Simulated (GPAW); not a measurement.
## GaN (honeycomb monolayer): G0W0 on several meshes in GPAW

Aim: the GW shift of GaN (honeycomb monolayer) against the k mesh.

Method: PBE and many-body steps on it, plane waves, in GPAW 26.7.0.

## (1) The starting structure

The cell holds 2 atoms: 1 Ga and 1 N. Its edges and angles: a = 3.263 Å, b = 3.263 Å, c = 11.400 Å, α = 90.0°, β = 90.0°, γ = 120.0°. Vacuum lies along c.

Structure file:

```
Ga N
1.0
     3.26321    0.00000    0.00000
    -1.63160    2.82602    0.00000
     0.00000    0.00000   11.40000
Ga N
1 1
Direct
  0.33333 0.66667 0.50000
  0.66667 0.33333 0.49995
```

The structure was relaxed with PBE. The runs that relaxed it are not among those shown.

## (2) Empty states on the mesh, 12×12×1 mesh, 248 bands

This step: GPAW 26.7.0; DFT, PBE, plane waves, PAW.

The sums over transitions need many empty states on a uniform mesh; this step solves for them.

run.py reads:

```python
import json
import numpy as np
from gpaw.mpi import world
from gpaw import GPAW

calc = GPAW('gs.gpw').fixed_density(kpts={'size': (12, 12, 1), 'gamma': True},
    nbands=289,
    convergence={'bands': 248},
    txt='nscf.txt')
calc.write('full.gpw', mode='all')
res = {}
kpts = calc.get_ibz_k_points()
res['kpts'] = kpts
res['eigenvalues'] = [calc.get_eigenvalues(kpt=k) for k in range(len(kpts))]
res['n_electrons'] = calc.get_number_of_electrons()

if world.rank == 0:
    with open('result.json', 'w') as f:
        json.dump(res, f, default=lambda x: x.tolist())
```

Run with:

```console
> mpirun -n 4 gpaw python run.py
```

Numbers of over 12 decimals in the logs are rounded to 6 here.

The program printed:

```text
Diagonalizing LCAO Hamiltonian
Converting LCAO to pw mode
convergence criteria:
- Maximum integral of absolute [eigenst]ate change: 4e-08 eV^2 / valence electron
maximum number of iterations: 100

SCF iterations
|iter     |     time |      energy | eigst |  dens |
|iter:   1|  |             | +5.17 |       |
|iter:   2|  |             | +3.99 |       |
|iter:   3|  |             | +2.88 |       |
[...]
|iter:  16|  |             | -7.05 |       |
|iter:  17|  |             | -7.34 |       |
|iter:  18|  |             | -7.65c|       |
SCF steps: 18
  __  _  _
 | _ |_)|_||  |
 |__||  | ||/\| - 26.7.0

Input parameters:
  mode=PW(ecut=600.0),
  convergence={'bands': 248},
  gpts=array([20, 20, 70]),
  kpts=MonkhorstPack(size=(12, 12, 1), gamma=True),
  maxiter=100,
  nbands=289,
  occupations=Occupations(name='fermi-dirac', width=0.001, fixmagmom=False),
  parallel={},
  xc=XC(name='PBE')
# Writing to full.gpw (mode='all')
  [... matrices ...]

timing:  # [seconds]
  Total: 0.117  # ━━━━━━━━━━━━━━━━━━━━━━━━━━━━━━━━━━━━━━━━━━━━━━━━━━━━━━━━━━━
```

The job ended after 3.5 min (4 MPI ranks of Arm Neoverse V1, shared host; peak memory 1.2 GiB).

Numbers from this step:

| Property | Result |
| --- | --- |
| gap | 1.888 eV |
| k of the valence top | 0.3333, 0.3333, 0 |
| k of the conduction bottom | 0, 0, 0 |
| least direct gap | 2.386 eV |
| k points computed | 19 |
| lowest point of the top converged band, above the valence top | 98.4340 eV |

On this mesh the gap is 1.888 eV.

## (3) 12×12×1

Now the one-shot GW correction: screening in the RPA, then the self-energy of the levels asked for.

This step: G0W0 on PBE, plane waves, PAW.

run.py reads:

```python
import json
import numpy as np
from gpaw.mpi import world
from gpaw.response.g0w0 import G0W0

gw = G0W0('full.gpw',
    filename='gw',
    kpts=[0, 9],
    bands=(2, 6),
    ecut=60,
    nbands=110,
    truncation='2D',
    integrate_gamma='sphere',
    q0_correction=True,
    frequencies={'type': 'nonlinear', 'domega0': 0.15, 'omega2': 15.0},
    eta=0.1,
    nblocksmax=True)
gw.calculate()
res = {mode: {k: v for k, v in r.items() if k != 'sigma_eskwn'}
       for mode, r in gw.all_results.items()}

if world.rank == 0:
    with open('result.json', 'w') as f:
        json.dump(res, f, default=lambda x: x.tolist())
```

Run with:

```console
> mpirun -n 4 gpaw python run.py
```

The program printed:

```text
Using integrator: PointIntegrator
NonLinearFrequencyDescriptor(from 0.000 to 76.710 eV, 165 points)
Nonperiodic BCs:  [False False  True]
Using integrator: PointIntegrator
NonLinearFrequencyDescriptor(from 0.000 to 76.710 eV, 165 points)
Nonperiodic BCs:  [False False  True]
Applying analytical 2D correction to W:
    Evaluating Gamma point contribution to W on a 11x11x1 grid
  ___  _ _ _
 |   || | | |
 | | || | | |
 |__ ||_____|
 |___|

BZ k-points: Symmetries present (total): 6

  [... matrices ...]
144 k-points: 12 x 12 x 1 Monkhorst-Pack grid + [1/24,1/24,0.000000]
19 k-points in the irreducible part of the Brillouin zone
       k-points in crystal coordinates                weights
   0:    -0.00000000   -0.00000000    0.00000000          1/144
   1:     0.08333333   -0.00000000    0.00000000          6/144
   2:     0.16666667   -0.08333333    0.00000000          6/144
   3:     0.16666667   -0.00000000    0.00000000          6/144
   4:     0.25000000   -0.08333333    0.00000000         12/144
   5:     0.25000000   -0.00000000    0.00000000          6/144
   6:     0.33333333   -0.16666667    0.00000000          6/144
   7:     0.33333333   -0.08333333    0.00000000         12/144
   8:     0.33333333   -0.00000000    0.00000000          6/144
   9:     0.33333333    0.33333333    0.00000000          2/144
          ...
  18:     0.50000000    0.50000000    0.00000000          3/144

Distributing spins, k-points and bands (1 x 2 x 4) over 1 process
Number of blocks: 4

Quasi particle states:
k-points (IBZ indices): [0, 9]
Band range: (2, 6)
  [... matrices ...]
Computational parameters:
Plane wave cut-off: 60 eV
Number of bands: 110
Coulomb cutoff: 2D
Broadening: 0.1 eV

fxc modes: GW
Kernel: RPA
Using full-frequency real axis integration
Summing all q:

Calculating screened Coulomb potential
2D Coulomb truncation
NonLinearFrequencyDescriptor(from 0.000 to 76.710 eV, 165 points)
Removing empty qpoint cache files...

Calculating chi0 body with:
    Ground state adapter containing:
    Number of spins: 1
    Number of kpoints: 144
    Number of irreducible kpoints: 19
    Number of completely occupied states: 4
    Number of partially occupied states: 4
    Occupied states memory: 1.708984375 M / cpu

    Linear response parametrization:
    q_c: [-2.0816681711721685e-17, -2.0816681711721685e-17, 0.0]
    Number of frequency points: 165
    Planewave cutoff: 60.0
    Number of bands: 110
    Number of planewaves: 99
    Broadening (eta): 0.1
    comm.size: 4
    kncomm.size: 1
    blockcomm.size: 4

    Memory estimate of potentially large arrays:
        chi0_wGG: 6.168995 M / cpu
Integrating chi0 body.

Symmetries of q_c:
    Direct symmetries (Uq -> q): 6
    Indirect symmetries (TUq -> q): 6
In total 12 allowed symmetries.

  [... matrices ...]
19 groups of equivalent kpoints. 86.805556% reduction.

Integral kind: spectral function
Integrating chi0 head and wings.

Symmetries of q_c:
    Direct symmetries (Uq -> q): 6
    Indirect symmetries (TUq -> q): 6
In total 12 allowed symmetries.

  [... matrices ...]
19 groups of equivalent kpoints. 86.805556% reduction.

Integral kind: spectral function wings

Calculating chi0 body with:
    Ground state adapter containing:
    Number of spins: 1
    Number of kpoints: 144
    Number of irreducible kpoints: 19
    Number of completely occupied states: 4
    Number of partially occupied states: 4
[... the further q-points ...]

Results:
f:      Occupation numbers
eps:     KS-eigenvalues [eV]
vxc:     KS vxc [eV]
exx:     Exact exchange [eV]
sigma:   Self-energies [eV]
dsigma:  Self-energy derivatives
Z:       Renormalization factors
qp:      QP-energies [eV]

k-point 0 (0): (-0.000, -0.000, 0.000)                GW
band       f     eps     vxc     exx   sigma  dsigma       Z      qp
                                                                   GW
   2   1.000  -3.313 -18.797 -22.089   2.363  -0.318   0.759  -4.017
   3   1.000  -3.313 -18.797 -22.089   2.363  -0.318   0.759  -4.017
   4   0.000  -0.927 -12.648  -8.877  -2.149  -0.233   0.811   0.389
   5   0.000   2.137  -2.992  -1.442  -1.072  -0.106   0.904   2.570

k-point 1 (9): (0.333, 0.333, 0.000)                GW
band       f     eps     vxc     exx   sigma  dsigma       Z      qp
                                                                   GW
   2   1.000  -6.903 -15.059 -19.693   3.215  -0.419   0.704  -7.903
   3   1.000  -2.815 -16.389 -20.262   2.760  -0.349   0.741  -3.639
   4   0.000   2.135  -9.512  -5.143  -2.854  -0.262   0.792   3.336
   5   0.000   4.275 -15.553  -9.733  -3.428  -0.389   0.720   5.996
```

The job ended after 2.9 min (4 MPI ranks; peak memory 2 GiB; 12 min of CPU time).

Numbers from this step:

```yaml
g0w0_gap_on_the_points_computed: 4.028 eV
least_direct_g0w0_gap_on_the_computed_points: 4.406 eV
z_at_the_valence_top: 0.7412
z_at_the_conduction_bottom: 0.8109
starting_gap_on_the_mesh: 1.888 eV
k_of_the_valence_top: 0.3333, 0.3333, 0
k_of_the_conduction_bottom: 0, 0, 0
```

The gap on the mesh goes from 1.89 eV to 4.03 eV, a correction of +2.14 eV.

## (4) Empty states on the mesh, 9×9×1 mesh, 120 bands

This step: DFT, PBE, plane waves, PAW.

run.py reads:

```python
import json
import numpy as np
from gpaw.mpi import world
from gpaw import GPAW

calc = GPAW('gs.gpw').fixed_density(kpts={'size': (9, 9, 1), 'gamma': True},
    nbands=140,
    convergence={'bands': 120},
    txt='nscf.txt')
calc.write('full.gpw', mode='all')
res = {}
kpts = calc.get_ibz_k_points()
res['kpts'] = kpts
res['eigenvalues'] = [calc.get_eigenvalues(kpt=k) for k in range(len(kpts))]
res['n_electrons'] = calc.get_number_of_electrons()

if world.rank == 0:
    with open('result.json', 'w') as f:
        json.dump(res, f, default=lambda x: x.tolist())
```

Run with:

```console
> mpirun -n 4 gpaw python run.py
```

The program printed:

```text
Diagonalizing LCAO Hamiltonian
Converting LCAO to pw mode
convergence criteria:
- Maximum integral of absolute [eigenst]ate change: 4e-08 eV^2 / valence electron
maximum number of iterations: 100

SCF iterations
|iter     |     time |      energy | eigst |  dens |
|iter:   1|  |             | +4.77 |       |
|iter:   2|  |             | +3.51 |       |
|iter:   3|  |             | +2.39 |       |
[...]
|iter:  13|  |             | -6.63 |       |
|iter:  14|  |             | -7.18 |       |
|iter:  15|  |             | -7.48c|       |
SCF steps: 15
  __  _  _
 | _ |_)|_||  |
 |__||  | ||/\| - 26.7.0

Input parameters:
  mode=PW(ecut=600.0),
  convergence={'bands': 120},
  gpts=array([20, 20, 70]),
  kpts=MonkhorstPack(size=(9, 9, 1), gamma=True),
  maxiter=100,
  nbands=140,
  occupations=Occupations(name='fermi-dirac', width=0.001, fixmagmom=False),
  parallel={},
  xc=XC(name='PBE')
# Writing to full.gpw (mode='all')
  [... matrices ...]

timing:  # [seconds]
  Total: 0.053  # ━━━━━━━━━━━━━━━━━━━━━━━━━━━━━━━━━━━━━━━━━━━━━━━━━━━━━━━━━━━
```

The job ended after 39 s (4 MPI ranks; peak memory 0.91 GiB).

This step gave:

- gap: 1.888 eV
- k of the valence top: 0.3333, 0.3333, 0
- k of the conduction bottom: 0, 0, 0
- least direct gap: 2.386 eV
- k points computed: 12
- lowest point of the top converged band, above the valence top: 60.3616 eV

On this mesh the gap is 1.888 eV.

## (5) 9×9×1

This step: G0W0 on PBE, plane waves, PAW.

run.py reads:

```python
import json
import numpy as np
from gpaw.mpi import world
from gpaw.response.g0w0 import G0W0

gw = G0W0('full.gpw',
    filename='gw',
    kpts=[0, 6],
    bands=(2, 6),
    ecut=60,
    nbands=110,
    truncation='2D',
    integrate_gamma='sphere',
    q0_correction=True,
    frequencies={'type': 'nonlinear', 'domega0': 0.15, 'omega2': 15.0},
    eta=0.1,
    nblocksmax=True)
gw.calculate()
res = {mode: {k: v for k, v in r.items() if k != 'sigma_eskwn'}
       for mode, r in gw.all_results.items()}

if world.rank == 0:
    with open('result.json', 'w') as f:
        json.dump(res, f, default=lambda x: x.tolist())
```

Run with:

```console
> mpirun -n 4 gpaw python run.py
```

The program printed:

```text
Using integrator: PointIntegrator
NonLinearFrequencyDescriptor(from 0.000 to 76.710 eV, 165 points)
Nonperiodic BCs:  [False False  True]
Using integrator: PointIntegrator
NonLinearFrequencyDescriptor(from 0.000 to 76.710 eV, 165 points)
Nonperiodic BCs:  [False False  True]
Applying analytical 2D correction to W:
    Evaluating Gamma point contribution to W on a 15x15x1 grid
  ___  _ _ _
 |   || | | |
 | | || | | |
 |__ ||_____|
 |___|

BZ k-points: Symmetries present (total): 6

  [... matrices ...]
81 k-points: 9 x 9 x 1 Monkhorst-Pack grid
12 k-points in the irreducible part of the Brillouin zone
       k-points in crystal coordinates                weights
   0:     0.00000000    0.00000000    0.00000000          1/81
   1:     0.11111111    0.00000000    0.00000000          6/81
   2:     0.22222222   -0.11111111    0.00000000          6/81
[...]
9:     0.44444444    0.00000000    0.00000000          6/81
          ...
  11:     0.44444444    0.44444444    0.00000000          6/81

Distributing spins, k-points and bands (1 x 2 x 4) over 1 process
Number of blocks: 4

Quasi particle states:
k-points (IBZ indices): [0, 6]
Band range: (2, 6)
  [... matrices ...]
Computational parameters:
Plane wave cut-off: 60 eV
Number of bands: 110
Coulomb cutoff: 2D
Broadening: 0.1 eV

fxc modes: GW
Kernel: RPA
Using full-frequency real axis integration
Summing all q:

Calculating screened Coulomb potential
2D Coulomb truncation
NonLinearFrequencyDescriptor(from 0.000 to 76.710 eV, 165 points)
Removing empty qpoint cache files...

Calculating chi0 body with:
    Ground state adapter containing:
    Number of spins: 1
    Number of kpoints: 81
    Number of irreducible kpoints: 12
    Number of completely occupied states: 4
[...]
q_c: [0.0, 0.0, 0.0]
    Number of frequency points: 165
    Planewave cutoff: 60.0
    Number of bands: 110
    Number of planewaves: 99
    Broadening (eta): 0.1
    comm.size: 4
    kncomm.size: 1
    blockcomm.size: 4

    Memory estimate of potentially large arrays:
        chi0_wGG: 6.168995 M / cpu
Integrating chi0 body.

Symmetries of q_c:
    Direct symmetries (Uq -> q): 6
    Indirect symmetries (TUq -> q): 6
In total 12 allowed symmetries.

  [... matrices ...]
12 groups of equivalent kpoints. 85.185185% reduction.

Integral kind: spectral function
Integrating chi0 head and wings.

Symmetries of q_c:
    Direct symmetries (Uq -> q): 6
    Indirect symmetries (TUq -> q): 6
In total 12 allowed symmetries.

  [... matrices ...]
12 groups of equivalent kpoints. 85.185185% reduction.

Integral kind: spectral function wings

Calculating chi0 body with:
    Ground state adapter containing:
    Number of spins: 1
    Number of kpoints: 81
    Number of irreducible kpoints: 12
    Number of completely occupied states: 4
    Number of partially occupied states: 4
    Occupied states memory: 1.708984375 M / cpu

[... the further q-points ...]

Results:
f:      Occupation numbers
eps:     KS-eigenvalues [eV]
vxc:     KS vxc [eV]
exx:     Exact exchange [eV]
sigma:   Self-energies [eV]
dsigma:  Self-energy derivatives
Z:       Renormalization factors
qp:      QP-energies [eV]

k-point 0 (0): (0.000, 0.000, 0.000)                GW
band       f     eps     vxc     exx   sigma  dsigma       Z      qp
                                                                   GW
   2   1.000  -3.313 -18.797 -22.099   2.342  -0.316   0.760  -4.042
   3   1.000  -3.313 -18.797 -22.099   2.342  -0.316   0.760  -4.042
   4   0.000  -0.927 -12.648  -8.861  -2.139  -0.231   0.812   0.413
[...]
k-point 1 (6): (0.333, 0.333, 0.000)                GW
band       f     eps     vxc     exx   sigma  dsigma       Z      qp
                                                                   GW
[...]
4   0.000   2.135  -9.512  -5.143  -2.831  -0.254   0.798   3.362
   5   0.000   4.275 -15.553  -9.734  -3.401  -0.383   0.723   6.023
```

It took 68 s on 4 MPI ranks; peak memory 1.6 GiB; 4.5 min of CPU time.

This step gave:

- G0W0 gap on the points computed: 4.073 eV
- least direct G0W0 gap on the computed points: 4.454 eV
- Z at the valence top: 0.7423
- Z at the conduction bottom: 0.8123
- starting gap on the mesh: 1.888 eV
- k of the valence top: 0.3333, 0.3333, 0
- k of the conduction bottom: 0, 0, 0

Against G0W0 in GPAW (12×12×1 mesh, 110 bands, screening to 60 eV, full frequency, Hilbert transform), the gap moves by +0.045 eV.

## (6) The runs together

Times are wall times on 4 MPI ranks of Arm Neoverse V1, shared host, good to a factor of about two.

```tsv
run	mesh	bands	screening cutoff (eV)	DFT gap (eV)	gap on the mesh (eV)	direct (eV)	time
12×12×1	12×12×1	110	60	1.888	4.028	4.406	2.9 min
9×9×1	9×9×1	110	60	1.888	4.073	4.454	68 s
```

## (7) Results

| Property | Result |
| --- | --- |
| 12×12×1 | 4.028 eV |
| 9×9×1 | 4.073 eV |
| known limits | not at the basis limit; no spin-orbit coupling |

9×9×1: +0.045 eV against 12×12×1. Bands and cutoff are finite, so the gap is not at the basis limit. The miss can reach some tenths of an eV and take either sign; the mesh is an error of its own. These stock PAW sets were not made for GW; the filled d or f shell of Ga lies in the frozen core, which bears on start and correction. In the G0W0 runs levels were corrected at 2 k points alone, so a gap called «on the mesh» is the least over those, and an edge elsewhere would be missed. The many-body steps are scalar-relativistic: spin-orbit coupling is not in them.

[Paths, hosts, dates, memory and timing lines, banners, echoed tables and standing remarks are left out of the program output.]

[Logs are printed without paths, hosts, clocks, repeated set-up lines and the standing remarks that a program may print on its own settings, such as how far it seeks lower states.]

[Runs of the session that timed out or met a known fault of the program may be left out.]

[Hosts, paths, dates, database ids (printed as entryN), source tags and the programs' standing remarks are cut or masked in the printed files.]
